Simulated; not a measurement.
Computed results, one entry a study.

Random wurtzite alloy of AlN and GaN (72 atoms) in motion. The cell holds 72 atoms: 27 Ga, 36 N and 9 Al. Cell: a = 9.509 Å, b = 9.509 Å, c = 10.268 Å, α = 90.0°, β = 90.0°, γ = 120.0°. It derives from AlN (wurtzite) and GaN, repeated 3×3×2. wurtzite AlN, 3 x 3 x 2 conventional cells, 27 of 36 Al sites given to Ga at random (x = 0.750), lattice by Vegard's rule (a = 3.17 A, c = 5.134 A); not relaxed, displaced by a Gaussian of 0.02 A. The calculation used Kohn-Sham DFT, PBE, PAW (set soft_2), plane waves, with cutoff 420 eV, 1×1×1 k-mesh, fixed occupations in one of its runs. The mean temperature, second half is 383.7 K, the temperature swing, second half is 31.48 K and the slope of the conserved energy against time, by least squares is -0.0222 meV/atom/ps. The free energy per atom is -1678.3778 eV/atom, the density is 5.43 g/cm³ and the pressure is 6.134 GPa. The r.m.s. force component is 0.7554 eV/Å. The spacing of highest filled and lowest empty level is 2.286 eV and the wall time of the 2 DFT runs is 16 min. It took 2 runs, 16 min in all on 4 threads of AMD EPYC 7R13 (Zen 3), shared host (the runs of this entry). Over the second half of 337 fs the temperature averages 384 K with swings of 31 K r.m.s. The conserved energy stays within 0.093 meV/atom, peak to peak. The mean temperature of 384 K lies well off the 600 K of the input: without a thermostat, part of the starting kinetic energy flows into potential energy (about half from a start near a minimum). One k-point samples the zone, so gaps and level spacings can miss the band edges. The run spans 0.34 ps, too short for its means to be equilibrium values. The pressure of 6.1 GPa is that of one thermal frame at a volume set beforehand, without the kinetic term. The host structure and its lattice constant were typed by rule, without a check against the phase diagram.

[Hosts, paths, dates, database ids (printed as entryN), source tags and the programs' standing remarks are cut or masked in the printed files.]
